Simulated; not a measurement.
# Transmission past a defect: zigzag graphene nanoribbon (N = 4, H edges), divacancy of C and C, part 4 of 5

Wanted: the relaxed defect and the transmission past it, beside the channels of the perfect wire.

DFT PBE, plane waves, PAW; relaxation of a wire's period (the session's first sound run).

So far, conductance of the lead as this run defines it (G₀): step 3 (bands of the perfect wire) 1.00.

### 4. Relaxation of the scattering region (continued)

Level of this step: DFT PBE, plane waves, PAW; relaxation of a junction in a wire, ends held.

Site moment by element, in μB:

| element | atoms | mean | spread (r.m.s.) | least | largest |
| --- | --- | --- | --- | --- | --- |
| H | 17 | 0.000 | 0.003 | -0.002 | 0.012 |
| C | 70 | 0.010 | 0.040 | -0.021 | 0.290 |

The atoms farthest from the mean of their element:

| atom | x, y, z (Å) | site moment (μB) |
| --- | --- | --- |
| C47 | 11.07, 3.50, 11.19 | 0.290 |
| C32 | 4.61, 3.50, 7.41 | 0.047 |
| C59 | 4.57, 3.50, 14.77 | 0.047 |
| C22 | 4.57, 3.50, 4.92 | 0.046 |
| C69 | 4.57, 3.50, 17.24 | 0.045 |
| C49 | 4.66, 3.50, 12.28 | 0.044 |
| C79 | 4.57, 3.50, 19.70 | 0.044 |
| C12 | 4.57, 3.50, 2.46 | 0.043 |

The largest force component on a free atom ends at 0.035 eV/Å, under the limit of 0.06.  1 atom of the wire itself, hydrogen apart, moved by over 0.45 Å, up to 0.66 Å.

### 5. Transmission

This step: DFT PBE, plane waves, PAW; transmission of a junction in a wire.

The cell is now read as a scatterer between two semi-infinite leads, named by two sites one period apart. The scattering states in its self-consistent potential are matched to the leads' states at each energy. One point across is taken, as for a wire in vacuum.

Input file input.yaml:

```yaml
crystal:
  lattice:
    - [16.24, 0.0, 0.0]
    - [0.0, 7.0, 0.0]
    - [0.0, 0.0, 22.161918264]
  atoms:
    - { symbol: H, position: [0.214140533, 0.5, 0.0] }
    - { symbol: C, position: [0.281389665, 0.5, 0.0], spin: 0.13 }
    - { symbol: C, position: [0.455769486, 0.5, 0.0] }
    - { symbol: C, position: [0.544230514, 0.5, 0.0] }
    - { symbol: C, position: [0.718610335, 0.5, 0.0], spin: 0.13 }
    - { symbol: H, position: [0.785859467, 0.5, 0.0] }
    - { symbol: C, position: [0.323314841, 0.5, 0.055555556] }
    - { symbol: C, position: [0.412337905, 0.5, 0.055555556] }
    - { symbol: C, position: [0.587662095, 0.5, 0.055555556] }
    - { symbol: C, position: [0.676685159, 0.5, 0.055555556] }
    - { symbol: H, position: [0.214140533, 0.5, 0.111111111] }
    - { symbol: C, position: [0.281389665, 0.5, 0.111111111], spin: 0.13 }
    - { symbol: C, position: [0.455769486, 0.5, 0.111111111] }
    - { symbol: C, position: [0.544230514, 0.5, 0.111111111] }
    - { symbol: C, position: [0.718610335, 0.5, 0.111111111], spin: 0.13 }
    - { symbol: H, position: [0.785859467, 0.5, 0.111111111] }
    - { symbol: C, position: [0.323314841, 0.5, 0.166666667] }
    - { symbol: C, position: [0.412337905, 0.5, 0.166666667] }
    - { symbol: C, position: [0.587662095, 0.5, 0.166666667] }
    - { symbol: C, position: [0.676685159, 0.5, 0.166666667] }
    - { symbol: H, position: [0.214140533, 0.5, 0.222222222] }
    - { symbol: C, position: [0.281389665, 0.5, 0.222222222], spin: 0.13 }
    - { symbol: C, position: [0.455769486, 0.5, 0.222222222] }
    - { symbol: C, position: [0.544230514, 0.5, 0.222222222] }
    - { symbol: C, position: [0.718610335, 0.5, 0.222222222], spin: 0.13 }
    - { symbol: H, position: [0.785859467, 0.5, 0.222222222] }
    - { symbol: C, position: [0.323314841, 0.5, 0.277777778] }
    - { symbol: C, position: [0.412337905, 0.5, 0.277777778] }
    - { symbol: C, position: [0.587662095, 0.5, 0.277777778] }
    - { symbol: C, position: [0.676685159, 0.5, 0.277777778] }
    - { symbol: H, position: [0.2168993721, 0.5, 0.336590927] }
    - { symbol: C, position: [0.2841327824, 0.5, 0.3342305915], spin: 0.14 }
    - { symbol: C, position: [0.45821625, 0.5, 0.3322434329] }
    - { symbol: C, position: [0.5451114562, 0.5, 0.3309867441] }
    - { symbol: C, position: [0.6841238606, 0.5, 0.3489631603], spin: 0.08 }
    - { symbol: H, position: [0.7426178264, 0.5, 0.3730617376] }
    - { symbol: C, position: [0.3289707457, 0.5, 0.3889070404], spin: -0.06 }
    - { symbol: C, position: [0.4179167073, 0.5, 0.3885169007], spin: 0.09 }
    - { symbol: C, position: [0.6034884172, 0.5, 0.3794558209] }
    - { symbol: H, position: [0.2204646744, 0.5, 0.4452259269] }
    - { symbol: C, position: [0.2877510417, 0.5, 0.4443532943], spin: 0.13 }
    - { symbol: C, position: [0.4667732937, 0.5, 0.4418752614] }
    - { symbol: C, position: [0.558389332, 0.5, 0.4396290576], spin: 0.08 }
    - { symbol: C, position: [0.3313511696, 0.5, 0.4988207376], spin: -0.06 }
    - { symbol: C, position: [0.4209574367, 0.5, 0.4978813564], spin: 0.06 }
    - { symbol: C, position: [0.5954326546, 0.5, 0.497665979] }
    - { symbol: C, position: [0.6815074524, 0.5, 0.5048156781], spin: 0.87 }
    - { symbol: H, position: [0.2198532628, 0.5, 0.5513265899] }
    - { symbol: C, position: [0.2870994499, 0.5, 0.5538800866], spin: 0.13 }
    - { symbol: C, position: [0.460641877, 0.5, 0.5546561707] }
    - { symbol: C, position: [0.5487755504, 0.5, 0.5543290742], spin: 0.09 }
    - { symbol: C, position: [0.7243425943, 0.5, 0.5564752223] }
    - { symbol: H, position: [0.7915854619, 0.5, 0.5585302962] }
    - { symbol: C, position: [0.3253708488, 0.5, 0.6107033604], spin: -0.06 }
    - { symbol: C, position: [0.4146195704, 0.5, 0.6103056368], spin: 0.07 }
    - { symbol: C, position: [0.5896478176, 0.5, 0.6107335272] }
    - { symbol: C, position: [0.6782003783, 0.5, 0.6121024575], spin: 0.1 }
    - { symbol: H, position: [0.214140533, 0.5, 0.666666667] }
    - { symbol: C, position: [0.281389665, 0.5, 0.666666667], spin: 0.13 }
    - { symbol: C, position: [0.455769486, 0.5, 0.666666667] }
    - { symbol: C, position: [0.544230514, 0.5, 0.666666667] }
    - { symbol: C, position: [0.718610335, 0.5, 0.666666667], spin: 0.13 }
    - { symbol: H, position: [0.785859467, 0.5, 0.666666667] }
    - { symbol: C, position: [0.323314841, 0.5, 0.722222222] }
    - { symbol: C, position: [0.412337905, 0.5, 0.722222222] }
    - { symbol: C, position: [0.587662095, 0.5, 0.722222222] }
    - { symbol: C, position: [0.676685159, 0.5, 0.722222222] }
    - { symbol: H, position: [0.214140533, 0.5, 0.777777778] }
    - { symbol: C, position: [0.281389665, 0.5, 0.777777778], spin: 0.13 }
    - { symbol: C, position: [0.455769486, 0.5, 0.777777778] }
    - { symbol: C, position: [0.544230514, 0.5, 0.777777778] }
    - { symbol: C, position: [0.718610335, 0.5, 0.777777778], spin: 0.13 }
    - { symbol: H, position: [0.785859467, 0.5, 0.777777778] }
    - { symbol: C, position: [0.323314841, 0.5, 0.833333333] }
    - { symbol: C, position: [0.412337905, 0.5, 0.833333333] }
    - { symbol: C, position: [0.587662095, 0.5, 0.833333333] }
    - { symbol: C, position: [0.676685159, 0.5, 0.833333333] }
    - { symbol: H, position: [0.214140533, 0.5, 0.888888889] }
    - { symbol: C, position: [0.281389665, 0.5, 0.888888889], spin: 0.13 }
    - { symbol: C, position: [0.455769486, 0.5, 0.888888889] }
    - { symbol: C, position: [0.544230514, 0.5, 0.888888889] }
    - { symbol: C, position: [0.718610335, 0.5, 0.888888889], spin: 0.13 }
    - { symbol: H, position: [0.785859467, 0.5, 0.888888889] }
    - { symbol: C, position: [0.323314841, 0.5, 0.944444444] }
    - { symbol: C, position: [0.412337905, 0.5, 0.944444444] }
    - { symbol: C, position: [0.587662095, 0.5, 0.944444444] }
    - { symbol: C, position: [0.676685159, 0.5, 0.944444444] }
magnetization:
  spin_polarized: true
kpoints:
  mp_grid: { grid: [1, 1, 4] }
scf:
  occupations: { method: fermi_dirac, width: 0.05 }
hamiltonian:
  xc: pbe
output:
  transmission:
    e_range: [-1.26, 1.26]
    de: 0.035
    kmesh: [1, 1]
    reduced_basis: true
    leads: [[78, 1]]
  dos: { projected: true, e_range: [-4, 3] }
  write_potential: true
  write_density: true
  volumetric_format: npy
  elf: true
basis:
  ecutwfc: "350 eV"
```

On the command line:

```sh
dft run input.yaml --threads 8 --pin off --max-ram 16384MiB --backend cpu --events-out ev --progress --plain --runs-dir out
```

Numbers of over 12 decimals in the logs are rounded to 6 here.

What it wrote:

```text
[...]
Crystal: 87 atoms, lattice volume = 2519.367 Å³
Basis set: ecut = 350 eV, 37467 PW (Γ)
Bands: 238, of which v1, the nominal top of the filled ones, is band 149 counted from 1 (148 counted from 0)
Symmetry: 2 space group operations
[...]
k-points: 3 of 4 (time reversal used)
[...]
Starting moments: Σ|m| = 3.58 μB on 26 of 87 sites
[...]
SCF iter   1: F=—  HF=-17873.508081 eV  |F-HF|=—  |Δ(HF+E_count)|=         —  Δρ=3.57e-2 (↑3.44e-2 ↓3.57e-2)  dr2=1.24e2  dr2_m=3.13e-1  M=2.093 μB ∫|m|=2.635 μB  β_m=0.30  ethr=3.10e-3  ⟨swp⟩=6.0  Hψ=6744  notcnv=0  defer=304
[...]
SCF iter  26: F=-17825.261280 eV  HF=-17825.261280 eV  |F-HF|=2.74e-9  |Δ(HF+E_count)|=   5.99e-9  Δρ=1.99e-7 (↑1.99e-7 ↓1.84e-7)  dr2=3.70e-9  dr2_m=3.93e-10  M=2.967 μB ∫|m|=5.926 μB  ethr=2.53e-12  ⟨swp⟩=3.8  Hψ=3473  notcnv=0
SCF 1 converged in 26 iterations: F = -17825.261280 eV  dr2 = 3.70e-9
[...]
transmission: 10 of 74 steps passed
transmission: 16 of 74 steps passed
[...]
transmission: 74 of 74 steps passed
WARN: The output density's exchange-correlation potential varies sharply where the density is thin. Do not read a vacuum level from v_tot or v_xc, or from such a field of the output density. On a cell that repeats whose density bears no net charge and no dipole along the vacuum's axis use v_es (v_loc + v_h of the components); under efield.dipole_correction with no amplitude use v_es + v_field, which holds any externa [...]
Second SCF, for the conductance: iteration 1, dr2 3.248e-4 eV
Second SCF, for the conductance: iteration 2, dr2 7.726e-5 eV
Second SCF, for the conductance: iteration 3, dr2 1.822e-5 eV
Second SCF, for the conductance: iteration 4, dr2 2.778e-5 eV
Second SCF, for the conductance: iteration 5, dr2 1.564e-5 eV
Second SCF, for the conductance: iteration 6, dr2 7.710e-7 eV
Second SCF, for the conductance: iteration 7, dr2 5.039e-7 eV
Second SCF, for the conductance: iteration 8, dr2 3.503e-6 eV
Second SCF, for the conductance: iteration 9, dr2 1.769e-7 eV
Second SCF, for the conductance: iteration 10, dr2 1.171e-7 eV
Second SCF, for the conductance: iteration 11, dr2 4.368e-8 eV
Second SCF, for the conductance: iteration 12, dr2 1.537e-7 eV
Second SCF, for the conductance: iteration 13, dr2 3.054e-9 eV
transmission: 8 of 74 steps passed
transmission: 16 of 74 steps passed
[...]
transmission: 74 of 74 steps passed
SCF converged after 26 iterations
Magnetization: 2.9665 μB (149.9833 up, 147.0167 down)
Absolute magnetization: 5.9278 μB (∫|ρ↑−ρ↓|, with the PAW one-centre terms)
[...]
Per-site moments (μB) at R_I (Å): [(-0.00195828, 0.450502), (0.050229, 0.450502), (-0.012203, 0.585312), (0.010118, 0.585312), (-0.026849, 0.450502), (0.00102622, 0.450502), (-0.021622, 0.580362), (0.027071, 0.585312), (-0.00897602, 0.585312), (0.00930416, 0.580362), (-0.00197338, 0.450502), (0.050593, 0.450502), (-0.012292, 0.585312), (0.00814714, 0.585312), (-0.010842, 0.450502), (0.000424625, 0.450502), (-0.022372 [...]
Free energy (F): -17825.261280 eV
[...]
Internal energy: -17825.246285 eV  (E = F + TS)
E sigma→0 (E₀):  -17825.253782 eV
Entropy (-TS):   -0.014994 eV (-0.172 meV/atom)
Fermi energy:    -1.241758 eV
[...]
--- Band table (eV; the first three rows and the last of 6) ---
  k-point 0 ↑: bands = [... 145 lower, -2.4304, -2.0546, -1.6728, -1.5600, -1.5202, -1.0034, -0.2783, -0.0390, ... 85 higher]
  k-point 1 ↑: bands = [... 145 lower, -2.5387, -2.0288, -1.6006, -1.5879, -1.4405, -1.0035, -0.5188, 0.1779, ... 85 higher]
  k-point 2 ↑: bands = [... 145 lower, -2.6689, -2.0165, -1.6241, -1.4832, -1.3993, -0.9548, -0.7325, 0.3463, ... 85 higher]
  k-point 2 ↓: bands = [... 145 lower, -1.8489, -1.4667, -1.0251, -0.9083, -0.8065, -0.6447, -0.6010, 0.4736, ... 85 higher]
--- Transmission ---
  basis      : 825 plane waves across, 37 finite elements along
  points     : 1, standing for a mesh of 1 x 1
  filling    : by the input's occupations and mesh, since a second SCF (13 iterations) under fermi_dirac of width 0.025852 eV on a mesh of 1 x 1 x 9 was given up (it leaves the leads farther from neutral, as where the junction pins its level). The conductance of leads with a gap can be off by orders of magnitude
[...]
crystal 0  : H2C8, at the sites [78, 1], period 2.4624 Å, over 14.77 Å; its Hamiltonian steps by up to 135.5 meV: too much for a lead, lay more layers or, if its atoms are ordered, name the step of that order
[...]
filled         : 66.5 meV over the level at which it is neutral
    channels       : 0.000000e0 up, 0.000000e0 down
[...]
slowest decay  : 0.0559 /Å at (0.0000, 0.0000)
  junction   : crystal 0 to crystal 0, 1.32 to 21.02 Å
    transmission   : 0.000000e0 up, 0.000000e0 down
    conductance    : 5.5376e11 S/m² at 300 K (4.0436e11 on every other energy)
    error estimate : 27.0 % from the energy spacing and 384.5 % from band edges of the leads and from resonances (wavevectors taken as independent; lower de), 1150.0 % from the steps of its leads' Hamiltonians or their offsets (lay more layers), 29.8 % from the distance to neutral
    resistance     : 1.5427e0 Ω µm² beyond half of each lead's own
```

It took 66 min on 8 threads of Arm Neoverse V2, shared host; peak memory 12 GiB.

Numbers from this step:

```
energy at zero smearing                                         : -17825.2538 eV
total moment                                                    : 2.967 μB
absolute moment                                                 : 5.928 μB
transmission at the energy nearest the Fermi level, spin up     : 0
transmission at the energy nearest the Fermi level, spin down   : 0
channels at the energy nearest the Fermi level, spin up         : 0
channels at the energy nearest the Fermi level, spin down       : 0
step of the lead's Hamiltonian                                  : 135.5 meV
slowest decay in the lead at the energy nearest the Fermi level : 0.0559 Å⁻¹
conductance of the junction                                     : 0.008125 G₀
```

The transmission by energy, zero at the Fermi level:

| energy (eV) | spin up | spin down |
| --- | --- | --- |
| -1.26 | 0.406 | 0.508 |
| -1.16 | 0.291 | 0.443 |
| -1.01 | 0.153 | 0.359 |
| -0.91 | 0.0674 | 0.291 |
| -0.77 | 0.00290 | 0.189 |
| -0.67 | 0.0147 | 0.106 |
| -0.53 | 0.136 | 0.0120 |
| -0.42 | 0.305 | 0.0181 |
| -0.32 | 1.27 | 0.346 |
| -0.28 | 1.34 | 0.631 |
| -0.17 | 0 | 0.316 |
| -0.07 | 0 | 0 |
| 0.00 | 0 | 0 |
| 0.07 | 0.0164 | 0 |
| 0.10 | 0.425 | 0 |
| 0.17 | 0.0279 | 0 |
| 0.32 | 0.459 | 0.704 |
| 0.42 | 0.653 | 0.871 |
| 0.53 | 0.724 | 0.801 |
| 0.67 | 0.756 | 0.771 |
| 0.77 | 0.761 | 0.761 |
| 0.91 | 0.756 | 0.752 |
| 1.01 | 0.747 | 0.747 |
| 1.16 | 0.731 | 0.740 |
| 1.26 | 0.715 | 0.734 |

The open channels of the lead by energy, zero at the Fermi level:

| energy (eV) | spin up | spin down |
| --- | --- | --- |
| -1.26 | 1 | 1 |
| -1.19 | 1 | 1 |
| -1.12 | 1 | 1 |
| -1.05 | 1 | 1 |
| -0.98 | 1 | 1 |
| -0.91 | 1 | 1 |
| -0.84 | 1 | 1 |
| -0.77 | 1 | 1 |
| -0.70 | 1 | 1 |
| -0.63 | 1 | 1 |
| -0.59 | 1 | 1 |
| -0.53 | 1 | 1 |
| -0.46 | 1 | 1 |
| -0.39 | 2 | 1 |
| -0.32 | 2 | 1 |
| -0.24 | 2 | 2 |
| -0.17 | 0 | 2 |
| -0.10 | 0 | 0 |
| -0.04 | 0 | 0 |
| 0.00 | 0 | 0 |
| 0.04 | 0 | 0 |
| 0.10 | 1 | 0 |
| 0.17 | 1 | 0 |
| 0.24 | 1 | 0 |
| 0.32 | 1 | 1 |
| 0.39 | 1 | 1 |
| 0.46 | 1 | 1 |
| 0.53 | 1 | 1 |
| 0.59 | 1 | 1 |
| 0.63 | 1 | 1 |
| 0.70 | 1 | 1 |
| 0.77 | 1 | 1 |
| 0.84 | 1 | 1 |
| 0.91 | 1 | 1 |
| 0.98 | 1 | 1 |
| 1.05 | 1 | 1 |
| 1.12 | 1 | 1 |
| 1.19 | 1 | 1 |
| 1.26 | 1 | 1 |

Projected DOS an atom over height of the atomic layer and energy from the Fermi level.  broadened by a Gaussian of 0.15 eV, since few k-points sample the long cell.

Values in states/eV, 12 rows by 16 columns, each cell a mean:
```
0.026 0.047 0.026 0.030 0.039 0.023 0.024 0.030 0.055 0.033 0.026 0.044 0.031 0.031 0.042 0.027
0.033 0.032 0.048 0.030 0.044 0.040 0.027 0.057 0.299 0.047 0.058 0.040 0.037 0.049 0.024 0.056
0.120 0.059 0.096 0.076 0.080 0.135 0.086 0.115 0.187 0.083 0.072 0.074 0.084 0.065 0.108 0.048
0.098 0.053 0.073 0.068 0.061 0.135 0.086 0.099 0.038 0.061 0.053 0.058 0.071 0.050 0.096 0.036
0.083 0.041 0.077 0.059 0.069 0.160 0.084 0.082 0.055 0.050 0.061 0.063 0.064 0.067 0.069 0.054
0.027 0.040 0.042 0.030 0.064 0.091 0.056 0.029 0.054 0.038 0.029 0.046 0.035 0.035 0.037 0.039
0.062 0.092 0.072 0.080 0.122 0.129 0.102 0.106 0.338 0.102 0.090 0.072 0.067 0.063 0.071 0.066
0.126 0.153 0.120 0.162 0.192 0.169 0.156 0.147 0.303 0.148 0.164 0.132 0.145 0.135 0.098 0.144
0.118 0.152 0.168 0.189 0.165 0.130 0.128 0.119 0.195 0.169 0.207 0.157 0.141 0.191 0.156 0.200
0.177 0.248 0.194 0.189 0.155 0.126 0.127 0.131 0.184 0.170 0.209 0.218 0.208 0.213 0.178 0.239
0.200 0.297 0.262 0.313 0.343 0.318 0.261 0.237 0.250 0.183 0.225 0.213 0.229 0.249 0.213 0.284
0.219 0.206 0.141 0.191 0.276 0.285 0.263 0.280 0.310 0.226 0.240 0.218 0.232 0.267 0.206 0.285
```
Columns: height of the atomic layer (Å) from 0 to 20.9 (not evenly spaced); rows upwards: energy from the Fermi level (eV) from -3.98 to 1.47.

Site moment by element, in μB:

| element | atoms | mean | spread (r.m.s.) | least | largest |
| --- | --- | --- | --- | --- | --- |
| H | 17 | 0.000 | 0.003 | -0.002 | 0.012 |
| C | 70 | 0.011 | 0.043 | -0.032 | 0.292 |

The atoms farthest from the mean of their element:

| atom | x, y, z (Å) | site moment (μB) |
| --- | --- | --- |
| C47 | 11.07, 3.50, 11.19 | 0.292 |
| C32 | 4.61, 3.50, 7.41 | 0.056 |
| C59 | 4.57, 3.50, 14.77 | 0.055 |
| C22 | 4.57, 3.50, 4.92 | 0.054 |
| C82 | 11.67, 3.50, 19.70 | -0.032 |
| C69 | 4.57, 3.50, 17.24 | 0.053 |
| C49 | 4.66, 3.50, 12.28 | 0.052 |
| C79 | 4.57, 3.50, 19.70 | 0.051 |

Spin density in the ca plane at fractional y = 0.500, with atoms of H and C within 0.2 Å of it.

Ten even steps from '0' (-0.39 × 1e-1 e/Å³) to '9' (6.73 × 1e-1 e/Å³), each cell a mean:
```
00000000000000000000000000000000000000000000
00000000000000000000000000000000000000000000
00000000000000000000000000000000000000000000
00000000000000000000000000000000000000000000
00000000000000000000000000000000000000000000
00000000000000000000000000000000000000000000
00000000000000000124620000100000000000000000
00000000000110000127954100110000000000000000
00000000000000000000022100000000000000000000
00000000000000000000000000000000000000000000
00000000000000000100001100000000000000000000
00000000000000000000000000000000000000000000
00000000000000000000000000000000000000000000
00000000000000000000000000000000000000000000
00000000000000000000000000000000000000000000
00000000000000000000000000000000000000000000
00000000001000000100000110000001000001000000
00011000001000000100000010000011000001100000
00000000000000000000000000000000000000000000
00000000000000000000000000000000000000000000
00000000000000000000000000000000000000000000
00000000000000000000000000000000000000000000
00000000000000000000000000000000000000000000
00000000000000000000000000000000000000000000
```
Columns run along c (16.0 Å, from fractional 0.17 to 0.89 of the cell), rows up along a (16.2 Å). Atoms in or near the plane, at fractional coordinates: H at (0.22, 0.21), C at (0.22, 0.28), C at (0.22, 0.46), C at (0.22, 0.54), C at (0.22, 0.72), H at (0.22, 0.79), C at (0.28, 0.32), C at (0.28, 0.41), C at (0.28, 0.59), C at (0.28, 0.68), H at (0.34, 0.22), C at (0.33, 0.28), C at (0.33, 0.46), C at (0.33, 0.55) and more.

Valence density in the ca plane at fractional y = 0.500, with atoms of H and C within 0.2 Å of it. It is the smooth field of the valence electrons, not physical close to the nuclei.

Ten even steps from '0' (0.0 e/Å³) to '9' (2.0 e/Å³), each cell a mean:
```
00000000000000000000000000000000000000000000
00000000000000000000000000000000000000000000
00000000000000000000000000000000000000000000
00000000000000000000000000000000000000000000
31000033100013200000000000000000024200013310
84100378310138720000013200000000268410138731
98544799754589974322368510000235899854579974
57999765799975679876788410001589855689986679
12597311269621137953368741001598411269721137
34798533589843358974369886556898633589853358
89767899976799987799996446898655799876788987
95211488521259841136972113784111389521148841
96322599632369852247984336897433699632369853
78988988898987898898789998767889877888988899
13697421379731248962124884112597311369731237
13697311379631248963125885323798422379731137
78989987998987899898889889989978988998887899
96322588632369852236984223796312488522258853
83100277200037620003761001473100266200027720
10000011000001100000110000010000010000001100
00000000000000000000000000000000000000000000
00000000000000000000000000000000000000000000
00000000000000000000000000000000000000000000
00000000000000000000000000000000000000000000
```
Columns run along c (16.0 Å, from fractional 0.00 to 0.72 of the cell), rows up along a (16.2 Å). Atoms in or near the plane, at fractional coordinates: H at (0.00, 0.21), C at (0.00, 0.28), C at (0.00, 0.46), C at (0.00, 0.54), C at (0.00, 0.72), H at (0.00, 0.79), C at (0.06, 0.32), C at (0.06, 0.41), C at (0.06, 0.59), C at (0.06, 0.68), H at (0.11, 0.21), C at (0.11, 0.28), C at (0.11, 0.46), C at (0.11, 0.54) and more.

(Continued in part 5 of 5.)

[Logs are printed without paths, hosts, clocks, repeated set-up lines and the standing remarks that a program may print on its own settings, such as how far it seeks lower states.]

[Hosts, paths, dates, database ids (printed as entryN), source tags and the programs' standing remarks are cut or masked in the printed files.]
